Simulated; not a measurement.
# Simulated STM of V(100)-c(2x2)-In, hollow site, part 2 of 3

What would an STM show on V(100)-c(2x2)-In, hollow site at several biases?

Plane-wave DFT, PBE, built-in PAW (the session's first sound run).

So far, work function, upper face (eV): step 2 (relaxing the slab) 4.09.

## 3. Band densities for the images

This step: plane-wave DFT, PBE, built-in PAW; Tersoff-Hamann images.

In the Tersoff-Hamann model the current follows the density of the states between the Fermi level and the bias, at the tip's place. That density is a faint tail, so the mesh is dense, empty bands are added and converged tightly, and narrow windows give the spectrum.

input.yaml

```yaml
crystal:
  lattice:
    - [4.2709249584, 0.0, 0.0]
    - [0.0, 4.2709249584, 0.0]
    - [0.0, 0.0, 25.1590563938]
  atoms:
    - { symbol: V, position: [0.0, 0.0, 0.3378505087] }
    - { symbol: V, position: [0.5, 0.5, 0.3378505087] }
    - { symbol: V, position: [0.0, 0.5, 0.3978686578] }
    - { symbol: V, position: [0.5, 0.0, 0.3978686578] }
    - { symbol: V, position: [0.0, 0.0, 0.4559013295] }
    - { symbol: V, position: [0.5, 0.5, 0.4559013295] }
    - { symbol: V, position: [0.0, 0.5, 0.5154611231] }
    - { symbol: V, position: [0.5, 0.0, 0.5180591083] }
    - { symbol: V, position: [0.0, 0.0, 0.568158824] }
    - { symbol: V, position: [0.5, 0.5, 0.568158824] }
    - { symbol: In, position: [0.5, 0.0, 0.6471524765] }
kpoints:
  mp_grid: { grid: [14, 14, 1] }
hamiltonian:
  xc: pbe
scf:
  occupations: { method: fermi_dirac, width: 0.05 }
  convergence: { dr2_threshold: 1.0e-09 }
  n_extra_bands: 23
efield:
  axis: 3
  dipole_correction: true
  ramp_position: 0.97
  ramp_width: 0.06
output:
  band_densities:
    - { e_range: [-0.1, 0] }
    - { e_range: [-0.5, 0] }
    - { e_range: [-1.0, 0] }
    - { e_range: [0, 0.1] }
    - { e_range: [0, 0.5] }
    - { e_range: [0, 1.0] }
    - { e_range: [-2.0, -1.8] }
    - { e_range: [-1.8, -1.6] }
    - { e_range: [-1.6, -1.4] }
    - { e_range: [-1.4, -1.2] }
    - { e_range: [-1.2, -1.0] }
    - { e_range: [-1.0, -0.8] }
    - { e_range: [-0.8, -0.6] }
    - { e_range: [-0.6, -0.4] }
    - { e_range: [-0.4, -0.2] }
    - { e_range: [-0.2, 0.0] }
    - { e_range: [0.0, 0.2] }
    - { e_range: [0.2, 0.4] }
    - { e_range: [0.4, 0.6] }
    - { e_range: [0.6, 0.8] }
    - { e_range: [0.8, 1.0] }
    - { e_range: [1.0, 1.2] }
    - { e_range: [1.2, 1.4] }
    - { e_range: [1.4, 1.6] }
    - { e_range: [1.6, 1.8] }
    - { e_range: [1.8, 2.0] }
  band_residual_tolerance: 0.0001
  dos: { projected: true, e_range: [-5, 4] }
  write_potential: true
  write_density: true
  volumetric_format: npy
```

Launch:

```console
> dft run input.yaml --threads 4 --pin off --max-ram 6144MiB --backend cpu --events-out ev --progress --plain --runs-dir out
```

Numbers of over 12 decimals in the logs are rounded to 6 here.

What it wrote:

```text
[...]
Crystal: 11 atoms, lattice volume = 458.921 Å³
Basis set: ecut = 420 eV, 8901 PW (Γ)
Bands: 95, of which v1, the nominal top of the filled ones, is band 72 counted from 1 (71 counted from 0)
Symmetry: 8 space group operations
[...]
k-points: 36 of 196
[...]
SCF iter   1: F=—  HF=-34716.862500 eV  |F-HF|=—  |Δ(HF+E_count)|=         —  Δρ=2.39e-2  dr2=2.66e1  ethr=1.77e-3  p=0.017 e·Å  D=6.65e-3 V/Å  ΔV_dip=-0.17 eV  dr2_dipole=9.31e0  V_vac-E_F(+/−)=3.84/4.00 eV  ⟨swp⟩=8.6  Hψ=14404  notcnv=0  defer=54
[...]
SCF iter  13: F=-34716.596622 eV  HF=-34716.596622 eV  |F-HF|=1.75e-10  |Δ(HF+E_count)|=   1.55e-9  Δρ=1.17e-7  dr2=1.22e-10  ethr=1.00e-12  p=-0.025 e·Å  D=-1.00e-2 V/Å  ΔV_dip=0.25 eV  dr2_dipole=3.73e-12  V_vac-E_F(+/−)=4.12/3.87 eV  ⟨swp⟩=15.4  Hψ=11843  notcnv=0
SCF 1 converged in 13 iterations: F = -34716.596622 eV  dr2 = 1.22e-10
[...]
NSCF: frozen V_eff on 32 k-points
efield: sawtooth ramp at fractional position 0.9700 (kept from the solve that this one continues, or follows in the run), width 0.0600; the density the first Hamiltonian is built on has a dipole p = -0.025 e·Å; the dipole correction subtracts the counter field D = -1.00e-2 V/Å, which shifts the + side's vacuum level by +0.25 eV against the − side's; the planar-averaged density in the ramp window peaks in size at 3.7e-6 e/Å³
WARN: The output density's exchange-correlation potential varies sharply where the density is thin. Do not read a vacuum level from v_tot or v_xc, or from such a field of the output density. On a cell that repeats whose density bears no net charge and no dipole along the vacuum's axis use v_es (v_loc + v_h of the components); under efield.dipole_correction with no amplitude use v_es + v_field, which holds any externa [...]
SCF converged after 13 iterations
Free energy (F): -34716.596622 eV
[...]
Internal energy: -34716.458875 eV  (E = F + TS)
E sigma→0 (E₀):  -34716.527749 eV
Entropy (-TS):   -0.137746 eV (-12.522 meV/atom)
Fermi energy:    2.984845 eV
Dipole field:    D = -0.010050 V/Å  (p = -0.025488 e·Å, saw-weighted, corrected)
Work function:   Φ+ = 4.1224 eV   Φ− = 3.8695 eV
[...]
--- Band table (eV; the first three rows and the last of 36) ---
  k-point 0: bands = [... 68 lower, 3.2183, 3.2327, 3.2327, 3.3872, 3.3872, 3.6078, 3.6078, 3.6920, ... 19 higher]
  k-point 1: bands = [... 68 lower, 3.1012, 3.2125, 3.2874, 3.3415, 3.3431, 3.5281, 3.5376, 3.8661, ... 19 higher]
  k-point 2: bands = [... 68 lower, 2.9452, 3.0995, 3.1900, 3.2852, 3.3663, 3.4506, 3.5274, 3.6238, ... 19 higher]
  k-point 35: bands = [... 68 lower, 2.6358, 2.7078, 2.7078, 2.8565, 3.4123, 3.4601, 3.4601, 3.5143, ... 19 higher]
--- Band densities, each state counted as filled ---
  window                                       electrons  max residual (eV)  cut levels
  e_range: [-0.1, 0]                            1.653061             4.3e-6           0
  e_range: [-0.5, 0]                            8.204082             4.3e-6           0
  e_range: [-1, 0]                             18.918367             4.3e-6           0
  e_range: [0, 0.1]                             1.561224             8.7e-6           0
  e_range: [0, 0.5]                             9.051020             3.0e-5           0
  e_range: [0, 1]                              16.122449             4.5e-5           0
  e_range: [-2, -1.8]                           2.734694             3.1e-6           0
  e_range: [-1.8, -1.6]                         2.020408             2.9e-6           0
  e_range: [-1.6, -1.4]                         2.408163             3.0e-6           0
  e_range: [-1.4, -1.2]                         3.010204             3.0e-6           0
  e_range: [-1.2, -1]                           4.479592             3.1e-6           0
  e_range: [-1, -0.8]                           4.785714             3.0e-6           0
  e_range: [-0.8, -0.6]                         3.908163             2.8e-6           0
  e_range: [-0.6, -0.4]                         3.632653             3.0e-6           0
  e_range: [-0.4, -0.2]                         3.418367             3.1e-6           0
  e_range: [-0.2, 0]                            3.173469             4.3e-6           0
  e_range: [0, 0.2]                             3.153061             2.1e-5           0
  e_range: [0.2, 0.4]                           3.785714             3.0e-5           0
  e_range: [0.4, 0.6]                           4.163265             4.5e-5           0
  e_range: [0.6, 0.8]                           2.489796             4.1e-5           0
  e_range: [0.8, 1]                             2.530612             3.7e-5           0
  e_range: [1, 1.2]                             2.316327             3.3e-5           0
  e_range: [1.2, 1.4]                           3.102041             2.8e-5           0
  e_range: [1.4, 1.6]                           4.081633             3.5e-5           0
  e_range: [1.6, 1.8]                           2.418367             2.6e-5           0
  e_range: [1.8, 2]                             2.897959             3.0e-5           0
```

The job ended after 2.3 min (4 threads of Arm Neoverse V2, shared host; peak memory 2.2 GiB).

The column dr2 measures how far the density is from self-consistency, as an energy; F and HF (Harris–Foulkes) agree once it is small.

Numbers from this step:

* energy at zero smearing: -34716.5277 eV
* work function, upper face: 4.122 eV
* work function, lower face: 3.870 eV
* dipole along the normal: -0.02549 e·Å
* decay constant at -0.1 V: 1.259 Å⁻¹
* decay constant at -0.5 V: 1.214 Å⁻¹
* decay constant at -1 V: 1.224 Å⁻¹
* decay constant at +0.1 V: 1.104 Å⁻¹
* decay constant at +0.5 V: 1.133 Å⁻¹
* decay constant at +1 V: 1.016 Å⁻¹
* step between the vacuum levels: 0.2528 eV

Tip height over the top atom over a1 and a2. Constant current at the density 1.129e-04 e/Å^3, sample bias +1 V.

Ten even steps from '_' (2.95 Å) to '@' (3.77 Å), each cell a mean:
```
++++******####%%%%%%@@@@@@@@@@@@@@@@@@@@@@%%%%%%####******++
++++++****######%%%%@@@@@@@@@@@@@@@@@@@@@@%%%%######****++++
++++++++****####%%%%%%@@@@@@@@@@@@@@@@@@%%%%%%####****++++++
====++++++****####%%%%%%%%@@@@@@@@@@%%%%%%%%####****++++++==
========++++****######%%%%%%%%%%%%%%%%%%######****++++======
------====++++****########%%%%%%%%%%########****++++====----
::::::----====++++****##################****++++====----::::
....::::----====++++**********************++++====----::::..
__......::::--====++++++**************++++++====--::::......
______....::----====++++++++++**++++++++++====----::....____
______....::::--======++++++++++++++++++======--::::....____
______....::----====++++++++++++++++++++++====----::....____
____....::::--====++++++++**********++++++++====--::::....__
......::::--====++++++******************++++++====--::::....
::::::----====++++******##############******++++====----::::
--------====++++****##########%%##########****++++====------
========++++****######%%%%%%%%%%%%%%%%%%######****++++======
======++++****######%%%%%%%%@@@@@@%%%%%%%%######****++++====
++++++++****######%%%%%%@@@@@@@@@@@@@@%%%%%%######****++++++
++++++******####%%%%@@@@@@@@@@@@@@@@@@@@@@%%%%####******++++
++++******####%%%%%%@@@@@@@@@@@@@@@@@@@@@@%%%%%%####******++
++++******####%%%%%%@@@@@@@@@@@@@@@@@@@@@@%%%%%%####******++
```
Columns: a1 from 0 to 0.967; rows upwards: a2 from 0 to 0.967.

Tip height over the top atom over a1 and a2. Constant current at the density 1.272e-05 e/Å^3, sample bias -0.1 V.

Values in Å, 12 rows by 16 columns, each cell a mean:
```
3.34 3.39 3.48 3.58 3.67 3.74 3.79 3.82 3.82 3.81 3.77 3.71 3.63 3.54 3.44 3.36
3.30 3.35 3.44 3.54 3.63 3.69 3.74 3.77 3.78 3.76 3.72 3.66 3.59 3.49 3.39 3.32
3.20 3.25 3.35 3.45 3.54 3.61 3.66 3.69 3.69 3.67 3.64 3.58 3.50 3.40 3.30 3.22
3.09 3.14 3.23 3.33 3.42 3.49 3.54 3.57 3.58 3.56 3.52 3.46 3.38 3.28 3.18 3.11
2.95 3.00 3.09 3.19 3.28 3.36 3.41 3.44 3.44 3.43 3.39 3.33 3.24 3.15 3.05 2.97
2.86 2.91 3.01 3.11 3.20 3.27 3.33 3.35 3.36 3.34 3.30 3.24 3.16 3.06 2.96 2.88
2.89 2.94 3.03 3.13 3.22 3.30 3.35 3.38 3.39 3.37 3.33 3.27 3.18 3.09 2.99 2.91
3.00 3.05 3.14 3.24 3.34 3.41 3.46 3.49 3.50 3.48 3.44 3.38 3.30 3.20 3.10 3.02
3.14 3.19 3.28 3.38 3.47 3.54 3.59 3.62 3.63 3.61 3.57 3.51 3.43 3.34 3.24 3.16
3.24 3.30 3.39 3.49 3.58 3.65 3.70 3.72 3.73 3.71 3.67 3.62 3.54 3.44 3.34 3.26
3.32 3.37 3.46 3.56 3.65 3.72 3.77 3.79 3.80 3.78 3.75 3.69 3.61 3.51 3.42 3.34
3.35 3.40 3.49 3.59 3.68 3.75 3.80 3.82 3.83 3.81 3.78 3.72 3.64 3.55 3.45 3.37
```
Columns: a1 from 0 to 0.967; rows upwards: a2 from 0 to 0.967.

Tip height over the top atom over a1 and a2. Constant current at the density 5.335e-05 e/Å^3, sample bias -0.5 V.

Ten even steps from '0' (2.98 Å) to '9' (3.80 Å), each cell a mean:
```
455566778899999999999887766555
445566778889999999998887766554
444556677888999999988877665544
444455667788889998888776655444
333445566777888888877766554433
223344556677777777777665544332
222233445566677777666554433222
111223344555666666655544332211
001112334445555555554443321110
000012233444455555444433221000
000011223344445554444332211000
000011233344455555444333211000
000112233445555555554433221100
111122344455566666555444322111
122233445566666766666554433222
222334456667777777776665443322
333445566777888888877766554433
344455667788888888888776655444
444556677888999999988877665544
445566778889999999998887766554
455566778899999999999887766555
555566778899999999999887766555
```
Columns: a1 from 0 to 0.967; rows upwards: a2 from 0 to 0.967.

Tip height over the top atom over a1 and a2. Constant current at the density 7.749e-05 e/Å^3, sample bias -1 V.

Values in Å, 12 rows by 16 columns, each cell a mean:
```
3.40 3.44 3.50 3.57 3.64 3.70 3.74 3.76 3.77 3.76 3.72 3.68 3.61 3.54 3.47 3.42
3.36 3.40 3.46 3.53 3.60 3.66 3.70 3.73 3.73 3.72 3.69 3.64 3.57 3.50 3.43 3.38
3.28 3.32 3.38 3.46 3.53 3.59 3.63 3.66 3.66 3.65 3.61 3.56 3.50 3.42 3.35 3.30
3.19 3.22 3.29 3.36 3.44 3.50 3.54 3.57 3.57 3.56 3.52 3.47 3.41 3.33 3.25 3.20
3.08 3.11 3.18 3.26 3.34 3.40 3.44 3.47 3.47 3.46 3.42 3.37 3.30 3.22 3.15 3.09
3.01 3.05 3.12 3.20 3.28 3.34 3.39 3.41 3.42 3.40 3.37 3.31 3.24 3.16 3.09 3.03
3.03 3.07 3.14 3.22 3.30 3.36 3.40 3.43 3.44 3.42 3.38 3.33 3.26 3.18 3.10 3.05
3.12 3.15 3.22 3.30 3.37 3.44 3.48 3.51 3.51 3.50 3.46 3.41 3.34 3.26 3.19 3.13
3.23 3.26 3.33 3.41 3.48 3.54 3.58 3.61 3.61 3.60 3.56 3.51 3.45 3.37 3.30 3.24
3.32 3.35 3.42 3.49 3.56 3.62 3.66 3.69 3.69 3.68 3.65 3.59 3.53 3.46 3.38 3.33
3.38 3.42 3.48 3.55 3.62 3.68 3.72 3.75 3.75 3.74 3.71 3.66 3.59 3.52 3.45 3.40
3.41 3.45 3.51 3.58 3.65 3.71 3.75 3.77 3.78 3.76 3.73 3.68 3.62 3.55 3.48 3.42
```
Columns: a1 from 0 to 0.967; rows upwards: a2 from 0 to 0.967.

Density over a1 and a2. Constant height 3.5 Å over the top atom, sample bias +0.1 V.

Ten even steps from '0' (2.40 × 1e-6 e/Å³) to '9' (8.62 × 1e-6 e/Å³), each cell a mean:
```
333445567788999999988776554433
333445566788999999988766554433
333344556778888988887765544333
222334455667788888776655443322
222233445566677777666554433222
111222334455666666655443322211
111112233444555555544433221111
000111223334444444443332211100
000001122233344444333222110000
000001112223333333332221110000
000000112223333333332221100000
000000112223333333332221100000
000001112233344444333221110000
000011122334444444443322111000
111112233344555555544333221111
111122334455566666555443322111
222223344556677777665544332222
222333455667778887776655433322
233334556677888888877665543333
333344566778899999887766544333
333445567788999999988776554433
333445567788999999988776554433
```
Columns: a1 from 0 to 0.967; rows upwards: a2 from 0 to 0.967.

Local density of states 4 A over the top atom against energy, zero at the Fermi level; values in e/(Å³ eV):

```
energy (eV)  mean over the cell  over In (atom 11)  over V (atom 9)
      -1.90              1.1e-5             1.8e-5           9.9e-6
      -1.70              1.4e-5             2.4e-5           1.2e-5
      -1.50              1.6e-5             2.7e-5           1.4e-5
      -1.30              9.2e-6             1.8e-5           8.0e-6
      -1.10              6.1e-6             1.1e-5           5.3e-6
      -0.90              1.1e-5             2.1e-5           9.7e-6
      -0.70              1.5e-5             2.6e-5           1.4e-5
      -0.50              1.5e-5             2.3e-5           1.4e-5
      -0.30              3.1e-5             5.6e-5           2.7e-5
      -0.10              4.3e-5             9.1e-5           3.4e-5
      -0.05              3.6e-5             8.2e-5           2.7e-5
       0.05              1.7e-5             2.6e-5           1.6e-5
       0.10              1.6e-5             2.6e-5           1.5e-5
       0.30              1.2e-5             1.6e-5           1.3e-5
       0.50              4.9e-5             7.4e-5           4.7e-5
       0.70              3.1e-5             5.7e-5           2.8e-5
       0.90              9.6e-5             1.7e-4           8.3e-5
       1.10              3.0e-4             4.3e-4           2.7e-4
       1.30              3.6e-4             5.7e-4           3.2e-4
       1.50              3.8e-4             7.0e-4           3.3e-4
       1.70              8.3e-5             1.2e-4           7.7e-5
       1.90              8.6e-5             1.5e-4           7.6e-5
```

States from 0 to 1 eV. Table of planar mean of the window's density by height over the top atom:

```
height over the top atom (Å)  planar mean of the window's density (e/Å³)
                        1.50                                     0.00589
                        1.75                                     0.00373
                        2.00                                     0.00230
                        2.25                                     0.00140
                        2.50                                      8.5e-4
                        2.75                                      5.1e-4
                        3.00                                      3.1e-4
                        3.25                                      1.9e-4
                        3.50                                      1.1e-4
                        3.75                                      6.8e-5
                        4.00                                      4.1e-5
                        4.25                                      2.5e-5
                        4.50                                      1.5e-5
                        4.75                                      8.9e-6
                        5.00                                      5.4e-6
                        5.25                                      3.2e-6
                        5.50                                      2.0e-6
                        5.75                                      1.2e-6
                        6.00                                      7.1e-7
                        6.25                                      4.3e-7
                        6.50                                      2.6e-7
                        6.75                                      1.6e-7
                        7.00                                      9.7e-8
```

Projected DOS per atom over height of the atomic layer and energy from the Fermi level. Layers: V2 V2 V2 V2 V2 In from below.

Values in states/eV, 22 rows by 6 columns, each cell a mean:
```
1.14 2.47 2.61 2.70 1.37 0.26
1.27 1.69 1.37 0.95 0.55 0.21
2.85 1.52 1.02 0.86 1.41 1.10
2.20 0.72 1.22 0.53 1.52 1.17
2.02 0.56 0.93 0.36 1.59 0.69
3.42 1.02 0.92 0.95 2.58 1.13
2.54 1.09 0.93 0.91 1.99 1.10
1.88 1.24 1.26 1.32 1.63 1.23
2.08 1.32 1.56 1.52 1.52 0.86
2.32 1.92 2.25 2.09 2.23 0.52
1.70 1.90 1.76 1.78 1.59 0.36
1.22 1.20 0.65 0.98 1.15 0.49
1.12 1.47 1.02 1.32 1.30 0.61
1.48 1.53 1.27 1.26 1.27 0.56
0.89 1.16 1.46 1.33 1.16 0.58
0.50 0.93 1.15 1.03 0.53 0.18
0.29 0.53 0.62 0.55 0.29 0.12
0.24 0.33 0.33 0.37 0.18 0.12
0.22 0.24 0.23 0.28 0.09 0.17
0.19 0.20 0.21 0.23 0.06 0.18
0.06 0.14 0.16 0.08 0.04 0.17
0.06 0.14 0.14 0.08 0.08 0.59
```
Columns: height of the atomic layer (Å) from 8.5 to 16.3 (not evenly spaced); rows upwards: energy from the Fermi level (eV) from -4.97 to 2.24.

Band density in the ca plane at fractional y = 0.000, with atoms of V and In within 0.2 Å of it.

Ten steps, logarithmic in the rise over the least value, from '0' (0.00 Å⁻³) to '9' (0.18 Å⁻³), each cell a mean:
```
34788631125775333489964322211000000000000000
33566422124554333466664333221100000000000000
23333332233322333333444333332100000000000000
22222345543222345433333222333210000000000000
22222257752222467643221133233210000000000000
22222158851222478643221143233210000000000000
22222356653222466533322122233210000000000000
22233333333222334333333323332210000000000000
23444322223333323345554333322100000000000000
34677531124665333478864332211000000000000000
35799741126886433489963222111000000000000000
```
Columns run along c (16.0 Å, from fractional 0.29 to 0.93 of the cell), rows up along a (4.3 Å). Atoms in or near the plane, at fractional coordinates: V at (0.34, 0.00), V at (0.40, 0.50), V at (0.46, 0.00), V at (0.52, 0.50), V at (0.57, 0.00), In at (0.65, 0.50).

Band density in the ca plane at fractional y = 0.000, with atoms of V and In within 0.2 Å of it.

Ten steps, logarithmic in the rise over the least value, from '0' (0.00 Å⁻³) to '9' (0.68 Å⁻³), each cell a mean:
```
35799742236886333479863222111000000000000000
34566533335665333466653322221100000000000000
22334443444443333444443323332100000000000000
22223356654333456543332212333210000000000000
12222268863333578743321133233210000000000000
12222169962233589742221133233210000000000000
22222367764333577643332122233210000000000000
22233344544333444444333222332110000000000000
23455433334554333445543322221100000000000000
34688642235776333478763222211000000000000000
35899742226996333479963222111000000000000000
```
Columns run along c (16.0 Å, from fractional 0.29 to 0.93 of the cell), rows up along a (4.3 Å). Atoms in or near the plane, at fractional coordinates: V at (0.34, 0.00), V at (0.40, 0.50), V at (0.46, 0.00), V at (0.52, 0.50), V at (0.57, 0.00), In at (0.65, 0.50).

Band density in the ca plane at fractional y = 0.000, with atoms of V and In within 0.2 Å of it.

Values in units of 1e-1 Å⁻³, 6 rows by 16 columns, each cell a mean:
```
1.3 6.2 1.0 1.2 5.4 0.7 2.5 5.4 0.5 0.2 0.1 0.0 0.0 0.0 0.0 0.0
0.3 0.8 1.2 1.2 0.9 1.2 1.3 0.8 0.4 0.3 0.2 0.0 0.0 0.0 0.0 0.0
0.2 0.4 5.1 3.4 0.5 4.7 4.1 0.4 0.2 0.3 0.3 0.0 0.0 0.0 0.0 0.0
0.2 0.5 3.8 2.7 0.6 3.5 3.2 0.4 0.2 0.3 0.3 0.0 0.0 0.0 0.0 0.0
0.5 1.2 0.9 1.1 1.3 0.9 1.3 1.3 0.4 0.3 0.2 0.0 0.0 0.0 0.0 0.0
1.8 9.3 1.2 1.2 7.6 0.7 3.1 7.6 0.5 0.2 0.1 0.0 0.0 0.0 0.0 0.0
```
Columns run along c (16.0 Å, from fractional 0.29 to 0.93 of the cell), rows up along a (4.3 Å). Atoms in or near the plane, at fractional coordinates: V at (0.34, 0.00), V at (0.40, 0.50), V at (0.46, 0.00), V at (0.52, 0.50), V at (0.57, 0.00), In at (0.65, 0.50).

By hand: a state at energy E under a flat barrier decays with κ = 0.512 √(barrier in eV) Å⁻¹. For the window at +0.1 V the mean barrier is 4.12 − (+0.05) = 4.07 eV, so κ = 1.03 Å⁻¹ for states at the zone centre; the fit gives 1.10 Å⁻¹. It is larger, as for states with momentum along the surface, which decay faster.

Over the biases and setpoints the corrugation runs from 0.66 to 0.99 Å.

(Part 2 of 3 ends here.)

[Logs are printed without paths, hosts, clocks, repeated set-up lines and the standing remarks that a program may print on its own settings, such as how far it seeks lower states.]

[Hosts, paths, dates, database ids (printed as entryN), source tags and the programs' standing remarks are cut or masked in the printed files.]
